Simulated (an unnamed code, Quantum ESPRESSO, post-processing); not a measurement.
# Gate doping of Cl-SiSi-Cl chair, 1 layer, part 4 of 7

Wanted: induced charge and band edges of Cl-SiSi-Cl chair, 1 layer beside a charged plate.

Quantum ESPRESSO 7.5; plane-wave DFT, PBE, GBRV ultrasoft pseudopotentials; geometry by the unnamed code with PAW datasets.

So far. Step 3 (Ground state: neutral sheet, no gate): The run needed 17 iterations to bring the estimated error under 1e-07 Ry. Step 6 (Bands along a path: neutral sheet, no gate): Along this path the valence top lies at Γ and the conduction bottom at Γ.

### Step 7. Ground state: charge -0.0232 e against a gate

gate = .true. adds a charged plate at zgate that balances tot_charge; a barrier (block_1 to block_2, block_height) keeps the electrons off it, and dipfield leaves the far side free of field. Negative tot_charge adds electrons. The total energies that the log prints beside a gate are not used here.

Input file g1.in:

```
&control
  prefix = 'g1'
  outdir = './out'
  pseudo_dir = './pseudo'
  calculation = 'scf'
  tprnfor = .true.
  tefield = .true.
  dipfield = .true.
  gate = .true.
/
&system
  ibrav = 0
  nat = 4
  ntyp = 2
  ecutwfc = 40
  ecutrho = 200
  occupations = 'smearing'
  smearing = 'fd'
  degauss = 0.004
  edir = 3
  emaxpos = 0.202815
  eopreg = 0.01
  eamp = 0.0
  zgate = 0.214815
  block = .true.
  block_1 = 0.140741
  block_2 = 0.288889
  block_height = 2.0
  tot_charge = -0.0232
  nbnd = 17
/
&electrons
  conv_thr = 1e-07
  mixing_beta = 0.4
  electron_maxstep = 120
  mixing_mode = 'local-TF'
  startingpot = 'file'
/
ATOMIC_SPECIES
  Cl  35.4500  cl_pbe_v1.4.uspp.F.UPF
  Si  28.0850  si_pbe_v1.uspp.F.UPF
CELL_PARAMETERS angstrom
  3.94323080656263 0.00000000000000 0.00000000000000
  -1.97161540328131 3.41493805146864 -0.00000000000000
  0.00000000000000 -0.00000000000000 27.00000000000000
ATOMIC_POSITIONS crystal
  Cl  0.666666666667 0.333333333333 0.409566817439
  Si  0.666666666667 0.333333333333 0.486611715343
  Si  0.333333333333 0.666666666667 0.513388197315
  Cl  0.333333333333 0.666666666667 0.590433269903
K_POINTS automatic
  12 12 1 0 0 0
```

Launch:

```console
> cp -r out/g0.save out/g1.save
> OMP_NUM_THREADS=1 mpirun -n 4 pw.x -nk 4 -in g1.in > g1.out
```

The program printed:

```text
[banner, memory and clock lines left out]
Program PWSCF v.7.5 starts
[citation notice left out]

[...]
Message from routine setup:
[...]
bravais-lattice index     =            0
     lattice parameter (alat)  =       7.4516  a.u.
     unit-cell volume          =    2453.5527 (a.u.)^3
     number of atoms/cell      =            4
     number of atomic types    =            2
     number of electrons       =        22.02
     number of Kohn-Sham states=           17
     kinetic-energy cutoff     =      40.0000  Ry
     charge density cutoff     =     200.0000  Ry
     scf convergence threshold =      1.0E-07
     mixing beta               =       0.4000
     number of iterations used =            8  local-TF  mixing
     Exchange-correlation= SLA  PW   PBE  PBE
                           (   1   4   3   4   0   0   0)

[...]
PseudoPot. # 1 for Cl read from file:
     ./pseudo/cl_pbe_v1.4.uspp.F.UPF
     Pseudo is Ultrasoft + core correction, Zval =  7.0
     Generated by new atomic code, or converted to UPF format
     Using radial grid of  909 points,  6 beta functions with:
                l(1) =   0
                l(2) =   0
                l(3) =   1
                l(4) =   1
                l(5) =   2
                l(6) =   2
     Q(r) pseudized with  8 coefficients,  rinner =    1.300   1.300   1.300
                                                       1.300   1.300

     PseudoPot. # 2 for Si read from file:
     ./pseudo/si_pbe_v1.uspp.F.UPF
     Pseudo is Ultrasoft + core correction, Zval =  4.0
     Generated by new atomic code, or converted to UPF format
     Using radial grid of  899 points,  6 beta functions with:
                l(1) =   0
                l(2) =   0
                l(3) =   1
                l(4) =   1
                l(5) =   2
                l(6) =   2
     Q(r) pseudized with  8 coefficients,  rinner =    0.900   0.900   0.900
                                                       0.900   0.900

     atomic species   valence    mass     pseudopotential
     Cl                7.00    35.45000     Cl( 1.00)
     Si                4.00    28.08500     Si( 1.00)

      6 Sym. Ops. (no inversion) found

                                    s                        frac. trans.

      isym =  1     identity

 cryst.   s( 1) = (     1          0          0      )
                  (     0          1          0      )
                  (     0          0          1      )

 cart.    s( 1) = (  1.0000000  0.0000000  0.0000000 )
                  (  0.0000000  1.0000000  0.0000000 )
                  (  0.0000000  0.0000000  1.0000000 )

      isym =  2     120 deg rotation - cryst. axis [0,0,1]

 cryst.   s( 2) = (     0          1          0      )
                  (    -1         -1          0      )
                  (     0          0          1      )

 cart.    s( 2) = ( -0.5000000 -0.8660254  0.0000000 )
                  (  0.8660254 -0.5000000  0.0000000 )
                  (  0.0000000  0.0000000  1.0000000 )

      isym =  3     120 deg rotation - cryst. axis [0,0,-1]

 cryst.   s( 3) = (    -1         -1          0      )
                  (     1          0          0      )
                  (     0          0          1      )

 cart.    s( 3) = ( -0.5000000  0.8660254  0.0000000 )
                  ( -0.8660254 -0.5000000  0.0000000 )
                  (  0.0000000  0.0000000  1.0000000 )

      isym =  4     inv. 180 deg rotation - cart. axis [1,0,0]

 cryst.   s( 4) = (    -1          0          0      )
                  (     1          1          0      )
                  (     0          0          1      )

 cart.    s( 4) = ( -1.0000000  0.0000000  0.0000000 )
                  (  0.0000000  1.0000000  0.0000000 )
                  (  0.0000000  0.0000000  1.0000000 )

      isym =  5     inv. 180 deg rotation - cryst. axis [0,1,0]

 cryst.   s( 5) = (     1          1          0      )
                  (     0         -1          0      )
                  (     0          0          1      )

 cart.    s( 5) = (  0.5000000  0.8660254  0.0000000 )
                  (  0.8660254 -0.5000000  0.0000000 )
                  (  0.0000000  0.0000000  1.0000000 )

      isym =  6     inv. 180 deg rotation - cryst. axis [1,1,0]

 cryst.   s( 6) = (     0         -1          0      )
                  (    -1          0          0      )
                  (     0          0          1      )

 cart.    s( 6) = (  0.5000000 -0.8660254  0.0000000 )
                  ( -0.8660254 -0.5000000  0.0000000 )
                  (  0.0000000  0.0000000  1.0000000 )

[...]
number of k points=    19  Fermi-Dirac smearing, width (Ry)=  0.0040
[...]
Dense  grid:   117049 G-vectors     FFT dimensions: (  36,  36, 240)

     Smooth grid:    83479 G-vectors     FFT dimensions: (  30,  30, 216)

     Adding charged plate to compensate the charge of the system - add_gatefield
     see PRB 89, 245406 (2014), works only for 2D systems perpendicular to z
                                i.e. 3rd lattice vector is (0,0,c)

        prefactor of the potential in [Ha a.u.]:    -0.003031
               position of the gate within cell:     0.21482
         ion-gate + gate-gate contribution to the total energy:    -1.350244
                         gate-gate contribution:     0.000598

[...]
[...]
------------------
[...]
negative rho (up, down):  3.095E-02 0.000E+00

[...]
Dipole               -0.1910 Ry au,         -0.4855 Debye
[...]
total energy              =     -87.11449217 Ry
     estimated scf accuracy    <       0.00001689 Ry

[...]
iteration #  9     ecut=    40.00 Ry     beta= 0.40
[...]
[...]
------------------
[...]
negative rho (up, down):  2.990E-02 0.000E+00

[...]
Dipole               -0.2132 Ry au,         -0.5419 Debye
[...]
total energy              =     -87.11447044 Ry
     estimated scf accuracy    <       0.00000178 Ry

     iteration # 10     ecut=    40.00 Ry     beta= 0.40
[...]
[...]
------------------
[...]
negative rho (up, down):  2.986E-02 0.000E+00

[...]
Dipole               -0.2137 Ry au,         -0.5431 Debye
[...]
total energy              =     -87.11447079 Ry
     estimated scf accuracy    <       0.00000054 Ry

     iteration # 11     ecut=    40.00 Ry     beta= 0.40
[...]
[...]
------------------
[...]
negative rho (up, down):  2.972E-02 0.000E+00

[...]
Dipole               -0.2152 Ry au,         -0.5469 Debye
[...]
total energy              =     -87.11447082 Ry
     estimated scf accuracy    <       0.00000025 Ry

     iteration # 12     ecut=    40.00 Ry     beta= 0.40
[...]
[...]
------------------
[...]
negative rho (up, down):  2.971E-02 0.000E+00

[...]
Dipole               -0.2154 Ry au,         -0.5475 Debye
[...]
End of self-consistent calculation

          k = 0.0000 0.0000 0.0000 ( 10501 PWs)   bands (ev):

   -18.9271 -18.7482 -13.2631  -9.2009  -7.2511  -5.9769  -5.9769  -5.6656
    -5.6656  -3.2380  -3.2380  -1.9569  -0.0915   0.2750   0.2750   2.0640
     2.4576

     occupation numbers
     1.0000   1.0000   1.0000   1.0000   1.0000   1.0000   1.0000   1.0000
     1.0000   1.0000   1.0000   0.9699   0.0000   0.0000   0.0000   0.0000
     0.0000

          k = 0.0000 0.0962 0.0000 ( 10513 PWs)   bands (ev):

   -18.9129 -18.7377 -13.1998  -9.1979  -7.2639  -6.1643  -6.0221  -5.7387
    -5.6815  -3.7236  -3.3407  -1.6415   0.0026   0.4130   0.5377   2.1461
     2.5582

     occupation numbers
     1.0000   1.0000   1.0000   1.0000   1.0000   1.0000   1.0000   1.0000
     1.0000   1.0000   1.0000   0.0893   0.0000   0.0000   0.0000   0.0000
     0.0000

[...]
the Fermi energy is    -1.7678 ev

!    total energy              =     -87.11447086 Ry
     estimated scf accuracy    <       0.00000005 Ry
     smearing contrib. (-TS)   =      -0.00015412 Ry
     internal energy E=F+TS    =     -87.11431674 Ry

     The total energy is F=E-TS. E is the sum of the following terms:
     one-electron contribution =    -601.60696996 Ry
     hartree contribution      =     304.64340622 Ry
     xc contribution           =     -27.45221691 Ry
     ewald contribution        =     238.65147075 Ry
     electric field correction =       0.00023764 Ry
     gate field correction     =      -1.35024448 Ry

     convergence has been achieved in  12 iterations

     negative rho (up, down):  2.971E-02 0.000E+00

     Forces acting on atoms (cartesian axes, Ry/au):

     atom    1 type  1   force =     0.00000000    0.00000000   -0.00373456
     atom    2 type  2   force =     0.00000000    0.00000000    0.00670318
     atom    3 type  2   force =     0.00000000   -0.00000000   -0.00219250
     atom    4 type  1   force =     0.00000000    0.00000000   -0.00077612
     The non-local contrib.  to forces
     atom    1 type  1   force =     0.00000000    0.00000000    0.27225612
     atom    2 type  2   force =     0.00000000    0.00000000   -0.13947807
     atom    3 type  2   force =     0.00000000   -0.00000000    0.13611053
     atom    4 type  1   force =     0.00000000    0.00000000   -0.28180519
     The ionic contribution  to forces
     atom    1 type  1   force =    -0.00000000    0.00000000  -21.07255576
     atom    2 type  2   force =    -0.00000000    0.00000000   -0.43612915
     atom    3 type  2   force =     0.00000000   -0.00000000    0.43614286
     atom    4 type  1   force =     0.00000000   -0.00000000   21.07254205
     The local contribution  to forces
     atom    1 type  1   force =    -0.00000000    0.00000000   20.75946749
     atom    2 type  2   force =    -0.00000000    0.00000000    0.55401765
     atom    3 type  2   force =     0.00000000   -0.00000000   -0.58513721
     atom    4 type  1   force =     0.00000000   -0.00000000  -20.82209477
     The core correction contribution to forces
     atom    1 type  1   force =     0.00000000   -0.00000000   -0.00465444
     atom    2 type  2   force =     0.00000000   -0.00000000    0.00826846
     atom    3 type  2   force =    -0.00000000    0.00000000   -0.00799661
     atom    4 type  1   force =    -0.00000000    0.00000000    0.00486425
     The Hubbard contrib.    to forces
     atom    1 type  1   force =     0.00000000    0.00000000    0.00000000
     atom    2 type  2   force =     0.00000000    0.00000000    0.00000000
     atom    3 type  2   force =     0.00000000    0.00000000    0.00000000
     atom    4 type  1   force =     0.00000000    0.00000000    0.00000000
     The SCF correction term to forces
     atom    1 type  1   force =     0.00000000   -0.00000000    0.00040765
     atom    2 type  2   force =    -0.00000000    0.00000000    0.00013990
     atom    3 type  2   force =    -0.00000000   -0.00000002    0.00010225
     atom    4 type  1   force =     0.00000000    0.00000000   -0.00027532

     Gate contribution to forces:
     atom    1 type  1   force =    -0.00000000    0.00000000    0.02590874
     atom    2 type  2   force =    -0.00000000    0.00000000    0.01106820
     atom    3 type  2   force =    -0.00000000    0.00000000    0.00976950
     atom    4 type  1   force =    -0.00000000    0.00000000    0.01055722

     Total force =     0.008018     Total SCF correction =     0.000522

[...]
```

Read from the output:

* Fermi energy: -1.768 eV

The run needed 12 iterations to bring the estimated error under 1e-07 Ry.

### Step 8. Density by pp.x

Input file g1.rho.in:

```
&inputpp
  prefix = 'g1'
  outdir = './out'
  filplot = 'g1.rho.dat'
  plot_num = 0
/
```

Launch:

```console
> OMP_NUM_THREADS=1 mpirun -n 4 pp.x -in g1.rho.in > g1.rho.out
```

This step gave:

* electrons by integration: 22.02 e

The density integrates to 22.023 electrons, as the 22.02 of the input ask.

### Step 9. Electrostatic potential

The potential should show the barrier, the kink at the plate, the step of the dipole correction and a flat far side.

Input file g1.pot.in:

```
&inputpp
  prefix = 'g1'
  outdir = './out'
  filplot = 'g1.pot.dat'
  plot_num = 11
/
```

Launch:

```console
> OMP_NUM_THREADS=1 mpirun -n 4 pp.x -in g1.pot.in > g1.pot.out
```

The program printed:

```text
[banner, memory and clock lines left out]
Program POST-PROC v.7.5 starts
[citation notice left out]

[...]
./out/g1.save/

[...]
negative rho (up, down):  2.971E-02 0.000E+00

     Adding external electric field

     Computed dipole along edir(3) :
        Dipole               -0.2154 Ry au,         -0.5475 Debye
        Dipole field         -0.0011 Ry au,

        Potential amp.        0.1115 Ry
        Total length         50.5124 bohr

     Calling punch_plot, plot_num =  11

     Adding external electric field

     Computed dipole along edir(3) :
        Dipole               -0.2154 Ry au,         -0.5475 Debye
        Dipole field         -0.0011 Ry au,

        Potential amp.        0.1115 Ry
        Total length         50.5124 bohr

     Writing data to file  g1.pot.dat
     Message from routine chdens:
     namelist plot not found or invalid, exiting
```

Electrostatic potential energy of an electron, with the sawtooth; zero at the Fermi level. Potential energy, planar mean against z:

z (Å), potential energy, planar mean (eV) and a bar from the least value:
```
        0        4.4 ##########
        1        4.4 ##########
        2        4.4 ##########
        3        4.4 ##########
        4       24.6 #########################
        5       31.6 ##############################
        6       30.2 #############################
        7       30.5 #############################
        8        3.6 #########
        9        3.9 ##########
       10        3.4 #########
       11       -8.5 #
       12        0.9 #######
       13       -9.3 
       14       -9.3 
       15        1.0 ########
       16       -8.3 #
       17        3.6 #########
       18        4.4 ##########
       19        4.4 ##########
       20        4.4 ##########
       21        4.4 ##########
       22        4.4 ##########
       23        4.4 ##########
       24        4.4 ##########
       25        4.4 ##########
       26        4.4 ##########
```

### Step 10. Induced charge

The planar mean oscillates, so the rows of the table below give means over windows of 1 Å about each position, cut where the curve ends. Its maxima inside the range that stand out by 2 % of the span (Å: e/Å³): 10.3: 0.00122, 11.5: 7.4e-6, 12.9: 8.3e-4, 14.7: 1.4e-4. Its minima: 11.2: -6.2e-5, 12.0: -3.1e-4, 13.8: -2.2e-4, 16.3: -6.0e-5.

Planar mean against z; means over each step:

z (Å), planar mean (e/Å³) and a bar from the least value:
```
        6    0.00000 ####
        7    0.00000 ####
        8    0.00000 ####
        9    0.00015 #########
       10    0.00090 ##############################
       11    0.00034 ##############
       12   -0.00015 
       13    0.00054 ####################
       14   -0.00009 ##
       15    0.00009 #######
       16   -0.00004 ###
       17   -0.00002 ####
       18    0.00000 ####
       19    0.00000 ####
       20    0.00000 ####
```

Table of running integral, electrons below z by z:

z (Å), running integral, electrons below z (e/Å²) and a bar from the least value:
```
        6    0.00000 
        7    0.00000 
        8    0.00000 
        9    0.00004 #
       10    0.00054 #########
       11    0.00140 ########################
       12    0.00130 ######################
       13    0.00159 ###########################
       14    0.00169 #############################
       15    0.00176 ##############################
       16    0.00176 ##############################
       17    0.00172 #############################
       18    0.00172 #############################
       19    0.00172 #############################
       20    0.00172 #############################
       21    0.00172 #############################
       22    0.00172 #############################
       23    0.00172 #############################
       24    0.00172 #############################
       25    0.00172 #############################
       26    0.00172 #############################
```

[end of part 4 of 7]

[Logs are printed without paths, hosts, clocks, repeated set-up lines and the standing remarks that a program may print on its own settings, such as how far it seeks lower states.]

[Hosts, paths, dates, database ids (printed as entryN), source tags and the programs' standing remarks are cut or masked in the printed files.]

[Maps of the electrostatic potential energy from the unnamed code leave out the sawtooth potential of an applied field or a dipole correction, so their vacuum need not be flat; planar profiles and work functions include it.]
